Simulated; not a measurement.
# The 1T-PtS2 bilayer (AA) between two gates

How do the bands of the 1T-PtS2 bilayer (AA) follow a displacement field between two gates?

Method: plane-wave DFT, PBE-D3(BJ), built-in PAW, in the first sound run; inputs show where later runs differ.

This is a report of a sequence of runs, with most program output left out.

**1. The starting structure**

The cell holds 6 atoms: 4 S and 2 Pt. Cell: a = 3.570 Å, b = 3.570 Å, c = 45.028 Å, α = 90.0°, β = 90.0°, γ = 120.0°. Regions: layer 1: 1T-PtS2, 3 atoms (2 S and 1 Pt); layer 2: 1T-PtS2, 3 atoms (2 S and 1 Pt). Vacuum lies along c.

**2. Relaxing the slab**

The starting cell is a guess, so the in-plane lattice and the atoms are relaxed first, with the slab cut off from its images along the normal.

input.yaml

```yaml
crystal:
  lattice:
    - [3.57, 0.0, 0.0]
    - [-1.785, 3.0917106915, 0.0]
    - [0.0, 0.0, 45.0281727883]
  atoms:
    - { symbol: S, position: [0.6666666667, 0.3333333333, 0.4219580503] }
    - { symbol: Pt, position: [0.0, 0.0, 0.4443227864] }
    - { symbol: S, position: [0.3333333333, 0.6666666667, 0.4666875224] }
    - { symbol: S, position: [0.6666666667, 0.3333333333, 0.5333124776] }
    - { symbol: Pt, position: [0.0, 0.0, 0.5556772136] }
    - { symbol: S, position: [0.3333333333, 0.6666666667, 0.5780419497] }
  periodic: [true, true, false]
kpoints:
  mp_grid: { grid: [12, 12, 1] }
hamiltonian:
  xc: pbe
  dispersion: d3bj
scf:
  occupations: { method: fermi_dirac, width: 0.05 }
  convergence: { dr2_threshold: 1.0e-09 }
relax:
  f_tol: 0.004
  max_steps: 90
  cell: {}
output:
  write_potential: true
  write_density: true
  volumetric_format: npy
```

Launch:

```
> dft run input.yaml --threads 4 --pin off --max-ram 8192MiB --backend cpu --events-out ev --progress --plain --runs-dir out
```

Wall time 45 s (4 threads of Arm Neoverse V1, shared host); peak memory 1 GiB; 2.9 min of CPU time.

Relaxation path:

| step | energy less that of the first step (eV) | largest force component (eV/Å) | volume (Å³) |
| --- | --- | --- | --- |
| 1 | 0.0000 | 3.0862 | 496.99 |
| 2 | -1.2710 | 0.4155 | 500.47 |
| 3 | -1.3114 | 0.1537 | 491.47 |
| 4 | -1.3169 | 0.0444 | 494.11 |
| 5 | -1.3174 | 0.0184 | 494.13 |
| 6 | -1.3175 | 0.0005 | 494.25 |
| 7* | -1.3174 | 0.0005 | 494.25 |

Relaxation steps marked * repeat the geometry before them on a plane-wave basis chosen anew for their cell, so energy and pressure can jump there.

Forces are held to the 12 operations that the run works with; a distortion that breaks them can't arise in this run.

| cell as run | before | after | change |
| --- | --- | --- | --- |
| a (Å) | 3.570 | 3.560 | -0.3 % |
| b (Å) | 3.570 | 3.560 | -0.3 % |

The atoms that moved most (Å, along periodic axes as changes of fractional coordinates times the final cell, across vacuum about the mean position):

| atom | dx | dy | dz | length |
| --- | --- | --- | --- | --- |
| S4 | 0.000 | 0.000 | -0.337 | 0.337 |
| S3 | 0.000 | 0.000 | 0.337 | 0.337 |
| Pt2 | 0.000 | 0.000 | 0.134 | 0.134 |
| Pt5 | 0.000 | 0.000 | -0.134 | 0.134 |
| S1 | 0.000 | 0.000 | -0.101 | 0.101 |
| S6 | 0.000 | 0.000 | 0.101 | 0.101 |

The relaxed structure:

```xyz
6
Lattice="3.5601 0.0000 0.0000 -1.7801 3.0832 0.0000 0.0000 0.0000 45.0282" Properties=species:S:1:pos:R:3
S     1.7801    1.0277   18.8994
Pt    0.0000    0.0000   20.1410
S     0.0000    2.0554   21.3509
S     1.7801    1.0277   23.6773
Pt    0.0000    0.0000   24.8872
S     0.0000    2.0554   26.1288
```

The lattice constant a goes from 3.570 to 3.560 Å.

**3. Gated layer, displacement field 0, start network**

The slab is cut off from its images along the normal. Two sheets of opposite charge stand for the gates, so the stack stays neutral in a displacement field; barriers ahead of the sheets keep electrons from leaking to them. The uncharged case sets the zero.

The cell differs from the one that the last finished run ended in (c 45.028 → 44.229 Å).

input.yaml

```yaml
crystal:
  lattice:
    - [3.5601269794, 0.0, 0.0]
    - [-1.7800634897, 3.0831604048, 0.0]
    - [0.0, 0.0, 44.2294033014]
  atoms:
    - { symbol: S, position: [0.6666666667, 0.3333333333, 0.4182737866] }
    - { symbol: Pt, position: [0.0, 0.0, 0.4463458231] }
    - { symbol: S, position: [0.3333333333, 0.6666666667, 0.4737001844] }
    - { symbol: S, position: [0.6666666667, 0.3333333333, 0.5262998156] }
    - { symbol: Pt, position: [0.0, 0.0, 0.5536541769] }
    - { symbol: S, position: [0.3333333333, 0.6666666667, 0.5817262134] }
  periodic: [true, true, false]
  symmetry: { detect: true }
kpoints:
  mp_grid: { grid: [24, 24, 1] }
  band_path:
    path: [[0, 0, 0], [0.5, 0, 0], [0.33333333, 0.33333333, 0], [0, 0, 0]]
    npoints: 16
hamiltonian:
  xc: pbe
  dispersion: d3bj
scf:
  occupations: { method: fermi_dirac, width: 0.02585 }
  convergence: { dr2_threshold: 1.0e-10 }
output:
  forces: true
  eigenvalues: true
  dos: { projected: true, e_range: [-3, 3], de: 0.01 }
  write_potential: true
  write_density: true
  volumetric_format: npy
  elf: true
external_charges:
  - { charge: 0, barrier: 10, axis: 3, height: 29.229, sigma: 0.25 }
  - { charge: 0, barrier: 10, axis: 3, height: 15.0, sigma: 0.25 }
```

The job ended after 58 s (4 threads; peak memory 1.3 GiB).

Numbers from this step:

```yaml
gap_along_the_path: 0.7717 eV
smallest_direct_gap_along_the_path: 1.203 eV
gap_the_smaller_of_path_and_mesh: 0.7717 eV
potential_beyond_the_upper_barrier_and_gate_less_the_barrier_from_the_fermi_level: 5.094 eV
```

Running mean over a fixed 2.5 Å (it still follows the layers) of the planar mean; beyond a gate it holds the 10 eV model barrier. Electron's electrostatic potential energy less the Fermi level against z:

z (Å), electron's electrostatic potential energy less the Fermi level (eV) and a bar from the least value:
```
        4       15.1 ##############################
        5       15.1 ##############################
        6       15.1 ##############################
        7       15.1 ##############################
        8       15.1 ##############################
        9       15.1 ##############################
       10       15.1 ##############################
       11       15.1 ##############################
       12       15.1 ##############################
       13       15.1 ##############################
       14       14.0 #############################
       15       10.1 ########################
       16        6.1 ###################
       17        3.0 ################
       18       -2.2 ##########
       19       -9.2 ##
       20      -10.6 
       21       -6.0 #####
       22       -2.2 ##########
       23       -4.5 #######
       24      -10.2 
       25      -10.1 #
       26       -3.8 ########
       27        2.0 ###############
       28        5.3 ###################
       29        9.2 #######################
       30       13.2 ############################
       31       15.1 ##############################
       32       15.1 ##############################
       33       15.1 ##############################
       34       15.1 ##############################
       35       15.1 ##############################
       36       15.1 ##############################
       37       15.1 ##############################
       38       15.1 ##############################
       39       15.1 ##############################
       40       15.1 ##############################
```

The density of states has structure finer than the step of the table below, so its rows give means over 0.2 eV, whole bins alone (the curve runs from -3 to 2.38 eV). Peaks (eV: height): -2.41: 9.40, -1.99: 10.3, -1.66: 11.1, -1.57: 10.6, -1.42: 8.97, 1.35: 13.1, 1.59: 12.4.

Density of states against energy, zero at the Fermi level of the run, which the smearing sets inside the gap; means over each step:

| energy (eV) | density of states (states/eV a cell) |
| --- | --- |
| -2.8 | 3.76 |
| -2.6 | 4.51 |
| -2.4 | 6.62 |
| -2.2 | 5.13 |
| -2.0 | 6.66 |
| -1.8 | 5.36 |
| -1.6 | 7.49 |
| -1.4 | 4.95 |
| -1.2 | 1.60 |
| -1.0 | 1.61 |
| -0.8 | 0.722 |
| -0.6 | 0.665 |
| -0.4 | 0.765 |
| -0.2 | 0 |
| 0.0 | 0 |
| 0.2 | 0 |
| 0.4 | 1.41 |
| 0.6 | 4.68 |
| 0.8 | 3.13 |
| 1.0 | 5.70 |
| 1.2 | 6.27 |
| 1.4 | 6.40 |
| 1.6 | 7.00 |
| 1.8 | 3.88 |
| 2.0 | 1.45 |
| 2.2 | 0.0789 |

Projected DOS per atom over height of the atomic layer and energy from the Fermi level. Layers: S Pt S S Pt S from below.

Ten even steps from '0' (0.00 states/eV) to '9' (1.44 states/eV), each cell a mean:
```
000000
111111
445544
668866
878878
666666
333333
553355
000000
000000
000000
001100
000000
101101
212212
835538
968869
767767
655556
785587
464464
353353
```
Columns: height of the atomic layer (Å) from 18.5 to 25.7 (not evenly spaced); rows upwards: energy from the Fermi level (eV) from -2.98 to 2.37.

The electronic bands at the labelled points (eV, zero at the Fermi level of the run, which the smearing sets inside the gap):

| point | band 27 | band 28 | band 29 | band 30 | band 31 | band 32 | band 33 | band 34 |
| --- | --- | --- | --- | --- | --- | --- | --- | --- |
| Γ | -1.74 | -1.50 | -1.50 | -0.66 | 1.66 | 1.66 | 2.14 | 2.14 |
| halfway | -1.88 | -1.60 | -1.53 | -0.99 | 0.38 | 1.18 | 1.19 | 1.78 |
| M | -3.16 | -2.97 | -2.88 | -2.01 | 1.27 | 1.35 | 1.75 | 2.03 |
| halfway | -2.72 | -2.38 | -2.11 | -1.71 | 0.91 | 1.02 | 1.24 | 1.83 |
| K | -2.24 | -2.24 | -1.87 | -1.87 | 0.56 | 0.56 | 1.48 | 1.48 |
| halfway | -1.91 | -1.63 | -1.57 | -0.97 | 0.62 | 0.86 | 0.96 | 1.57 |
| Γ | -1.74 | -1.50 | -1.50 | -0.66 | 1.66 | 1.66 | 2.14 | 2.14 |

ELF in the ca plane at fractional y = 0.000, with atoms of Pt within 0.2 Å of it. It is the smooth field of the valence electrons, not physical close to the nuclei.

Values, 5 rows by 16 columns, each cell a mean:
```
0.00 0.00 0.00 0.00 0.00 0.00 0.04 0.24 0.56 0.44 0.13 0.06 0.33 0.60 0.34 0.09
0.00 0.00 0.00 0.00 0.00 0.05 0.33 0.50 0.30 0.39 0.35 0.22 0.45 0.28 0.46 0.43
0.00 0.00 0.00 0.00 0.00 0.11 0.54 0.65 0.28 0.45 0.49 0.33 0.58 0.22 0.58 0.64
0.00 0.00 0.00 0.00 0.00 0.03 0.22 0.40 0.35 0.36 0.27 0.16 0.38 0.35 0.38 0.30
0.00 0.00 0.00 0.00 0.00 0.00 0.03 0.25 0.62 0.51 0.13 0.05 0.38 0.65 0.39 0.07
```
Columns run along c (16.0 Å, from fractional 0.25 to 0.61 of the cell), rows up along a (3.6 Å). Atoms in or near the plane, at fractional coordinates: Pt at (0.45, 0.00), Pt at (0.55, 0.00).

Electrostatic potential energy in the ca plane at fractional y = 0.000, with atoms of Pt within 0.2 Å of it. With pseudopotentials it is smooth inside the atoms' cores, unlike the true potential.

Ten even steps from '0' (-72 eV) to '9' (10 eV), each cell a mean:
```
99999999999988888888862000578888886200057888
99999999999988888888875224788888887522478888
99999999999988888888887777788888887777778888
99999999999988888888778888777888877888877788
99999999999988888888778888777888877888877788
99999999999988888888878777778888887777777888
99999999999988888888877556788888887655678888
99999999999988888888873002678888887300268888
99999999999988888888861000478888886100047888
```
Columns run along c (16.0 Å, from fractional 0.25 to 0.61 of the cell; values clipped at the 3rd and 97th percentile), rows up along a (3.6 Å). Atoms in or near the plane, at fractional coordinates: Pt at (0.45, 0.00), Pt at (0.55, 0.00).

Valence density in the ca plane at fractional y = 0.000, with atoms of Pt within 0.2 Å of it. It is the smooth field of the valence electrons, not physical close to the nuclei.

Ten steps, logarithmic in the rise over the least value, from '0' (0 e/Å³) to '9' (11 e/Å³), each cell a mean:
```
00000000000000000001247998531000124799852100
00000000000000000001235776421000123577642100
00000000000000000011233343322111123334332210
00000000000000000012332222332211233222233211
00000000000000000012332222332211233222233221
00000000000000000012233333322111223333332210
00000000000000000001234554321101123455432110
00000000000000000001236887521000124688742100
00000000000000000001248999631000125899863100
```
Columns run along c (16.0 Å, from fractional 0.25 to 0.61 of the cell), rows up along a (3.6 Å). Atoms in or near the plane, at fractional coordinates: Pt at (0.45, 0.00), Pt at (0.55, 0.00).

The gap, the smaller of path and mesh, is 0.772 eV.

**4. Gated layer, displacement field 0.905 V/nm**

Edit input.yaml of step 3 so:

```diff
@@ -28,3 +28,2 @@
   eigenvalues: true
-  dos: { projected: true, e_range: [-3, 3], de: 0.01 }
   write_potential: true
@@ -32,5 +31,6 @@
   volumetric_format: npy
-  elf: true
 external_charges:
   - { charge: 0, barrier: 10, axis: 3, height: 29.229, sigma: 0.25 }
+  - { charge: -0.005488, axis: 3, height: 30.729, sigma: 0.5 }
   - { charge: 0, barrier: 10, axis: 3, height: 15.0, sigma: 0.25 }
+  - { charge: 0.005488, axis: 3, height: 13.5, sigma: 0.5 }
```

The job ended after 71 s (4 threads; peak memory 1.2 GiB; 4.6 min of CPU time).

This step gave:

```
gap along the path                                                                  : 0.7714 eV
smallest direct gap along the path                                                  : 1.202 eV
gap, the smaller of path and mesh                                                   : 0.7714 eV
potential beyond the upper barrier and gate, less the barrier, from the Fermi level : 5.474 eV
```

The electronic bands at the labelled points (eV, zero at the Fermi level of the run, which the smearing sets inside the gap):

| point | band 27 | band 28 | band 29 | band 30 | band 31 | band 32 | band 33 | band 34 |
| --- | --- | --- | --- | --- | --- | --- | --- | --- |
| Γ | -1.74 | -1.50 | -1.50 | -0.66 | 1.66 | 1.66 | 2.14 | 2.14 |
| halfway | -1.88 | -1.60 | -1.53 | -0.99 | 0.38 | 1.18 | 1.19 | 1.78 |
| M | -3.16 | -2.98 | -2.88 | -2.01 | 1.27 | 1.35 | 1.75 | 2.03 |
| halfway | -2.72 | -2.38 | -2.11 | -1.71 | 0.91 | 1.02 | 1.24 | 1.83 |
| K | -2.24 | -2.23 | -1.88 | -1.86 | 0.55 | 0.57 | 1.48 | 1.48 |
| halfway | -1.91 | -1.64 | -1.56 | -0.97 | 0.62 | 0.86 | 0.96 | 1.57 |
| Γ | -1.74 | -1.50 | -1.50 | -0.66 | 1.66 | 1.66 | 2.14 | 2.14 |

The gap, the smaller of path and mesh, is 0.771 eV.

**5. Gated layer, displacement field 1.81 V/nm**

Edit input.yaml of step 4 so:

```diff
@@ -33,4 +33,4 @@
   - { charge: 0, barrier: 10, axis: 3, height: 29.229, sigma: 0.25 }
-  - { charge: -0.005488, axis: 3, height: 30.729, sigma: 0.5 }
+  - { charge: -0.010976, axis: 3, height: 30.729, sigma: 0.5 }
   - { charge: 0, barrier: 10, axis: 3, height: 15.0, sigma: 0.25 }
-  - { charge: 0.005488, axis: 3, height: 13.5, sigma: 0.5 }
+  - { charge: 0.010976, axis: 3, height: 13.5, sigma: 0.5 }
```

Wall time 63 s (4 threads); peak memory 1.2 GiB; 4.2 min of CPU time.

The electronic bands at the labelled points (eV, zero at the Fermi level of the run, which the smearing sets inside the gap):

| point | band 27 | band 28 | band 29 | band 30 | band 31 | band 32 | band 33 | band 34 |
| --- | --- | --- | --- | --- | --- | --- | --- | --- |
| Γ | -1.74 | -1.50 | -1.50 | -0.66 | 1.66 | 1.66 | 2.15 | 2.15 |
| halfway | -1.88 | -1.59 | -1.53 | -0.99 | 0.38 | 1.18 | 1.19 | 1.78 |
| M | -3.16 | -2.99 | -2.87 | -2.01 | 1.27 | 1.35 | 1.75 | 2.03 |
| halfway | -2.72 | -2.38 | -2.10 | -1.71 | 0.91 | 1.01 | 1.24 | 1.83 |
| K | -2.24 | -2.23 | -1.88 | -1.85 | 0.55 | 0.58 | 1.47 | 1.49 |
| halfway | -1.91 | -1.64 | -1.56 | -0.97 | 0.62 | 0.86 | 0.97 | 1.57 |
| Γ | -1.74 | -1.50 | -1.50 | -0.66 | 1.66 | 1.66 | 2.15 | 2.15 |

The gap, the smaller of path and mesh, is 0.770 eV.

**6. Gated layer, displacement field 2.71 V/nm**

Edit input.yaml of step 5 so:

```diff
@@ -33,4 +33,4 @@
   - { charge: 0, barrier: 10, axis: 3, height: 29.229, sigma: 0.25 }
-  - { charge: -0.010976, axis: 3, height: 30.729, sigma: 0.5 }
+  - { charge: -0.016465, axis: 3, height: 30.729, sigma: 0.5 }
   - { charge: 0, barrier: 10, axis: 3, height: 15.0, sigma: 0.25 }
-  - { charge: 0.010976, axis: 3, height: 13.5, sigma: 0.5 }
+  - { charge: 0.016465, axis: 3, height: 13.5, sigma: 0.5 }
```

It took 65 s on 4 threads; peak memory 1.2 GiB; 4.3 min of CPU time.

The electronic bands at the labelled points (eV, zero at the Fermi level of the run, which the smearing sets inside the gap):

| point | band 27 | band 28 | band 29 | band 30 | band 31 | band 32 | band 33 | band 34 |
| --- | --- | --- | --- | --- | --- | --- | --- | --- |
| Γ | -1.75 | -1.50 | -1.50 | -0.66 | 1.66 | 1.66 | 2.15 | 2.15 |
| halfway | -1.88 | -1.59 | -1.52 | -0.99 | 0.38 | 1.18 | 1.19 | 1.78 |
| M | -3.16 | -3.00 | -2.86 | -2.01 | 1.27 | 1.35 | 1.75 | 2.03 |
| halfway | -2.72 | -2.38 | -2.10 | -1.71 | 0.91 | 1.01 | 1.25 | 1.84 |
| K | -2.24 | -2.24 | -1.89 | -1.84 | 0.54 | 0.59 | 1.47 | 1.49 |
| halfway | -1.91 | -1.65 | -1.55 | -0.97 | 0.61 | 0.85 | 0.98 | 1.57 |
| Γ | -1.75 | -1.50 | -1.50 | -0.66 | 1.66 | 1.66 | 2.15 | 2.15 |

The gap, the smaller of path and mesh, is 0.769 eV.

**7. Gated layer, displacement field 3.62 V/nm**

Edit input.yaml of step 6 so:

```diff
@@ -28,2 +28,3 @@
   eigenvalues: true
+  dos: { projected: true, e_range: [-3, 3], de: 0.01 }
   write_potential: true
@@ -31,6 +32,7 @@
   volumetric_format: npy
+  elf: true
 external_charges:
   - { charge: 0, barrier: 10, axis: 3, height: 29.229, sigma: 0.25 }
-  - { charge: -0.016465, axis: 3, height: 30.729, sigma: 0.5 }
+  - { charge: -0.021953, axis: 3, height: 30.729, sigma: 0.5 }
   - { charge: 0, barrier: 10, axis: 3, height: 15.0, sigma: 0.25 }
-  - { charge: 0.016465, axis: 3, height: 13.5, sigma: 0.5 }
+  - { charge: 0.021953, axis: 3, height: 13.5, sigma: 0.5 }
```

Elapsed: 66 s, on 4 threads; peak memory 1.3 GiB.

The gap, the smaller of path and mesh, is 0.767 eV.

**8. Gated layer, displacement field -1.81 V/nm**

Edit input.yaml of step 7 so:

```diff
@@ -35,4 +35,4 @@
   - { charge: 0, barrier: 10, axis: 3, height: 29.229, sigma: 0.25 }
-  - { charge: -0.021953, axis: 3, height: 30.729, sigma: 0.5 }
+  - { charge: 0.010976, axis: 3, height: 30.729, sigma: 0.5 }
   - { charge: 0, barrier: 10, axis: 3, height: 15.0, sigma: 0.25 }
-  - { charge: 0.021953, axis: 3, height: 13.5, sigma: 0.5 }
+  - { charge: -0.010976, axis: 3, height: 13.5, sigma: 0.5 }
```

Run time: 65 s. Hardware: 4 threads; peak memory 1.3 GiB; 4.2 min of CPU time.

[end of part 1 of 2]

[Logs are printed without paths, hosts, clocks, repeated set-up lines and the standing remarks that a program may print on its own settings, such as how far it seeks lower states.]

[Hosts, paths, dates, database ids (printed as entryN), source tags and the programs' standing remarks are cut or masked in the printed files.]

[Maps of the electrostatic potential energy from the program leave out the sawtooth potential of an applied field or a dipole correction, so their vacuum need not be flat; planar profiles and work functions include it.]
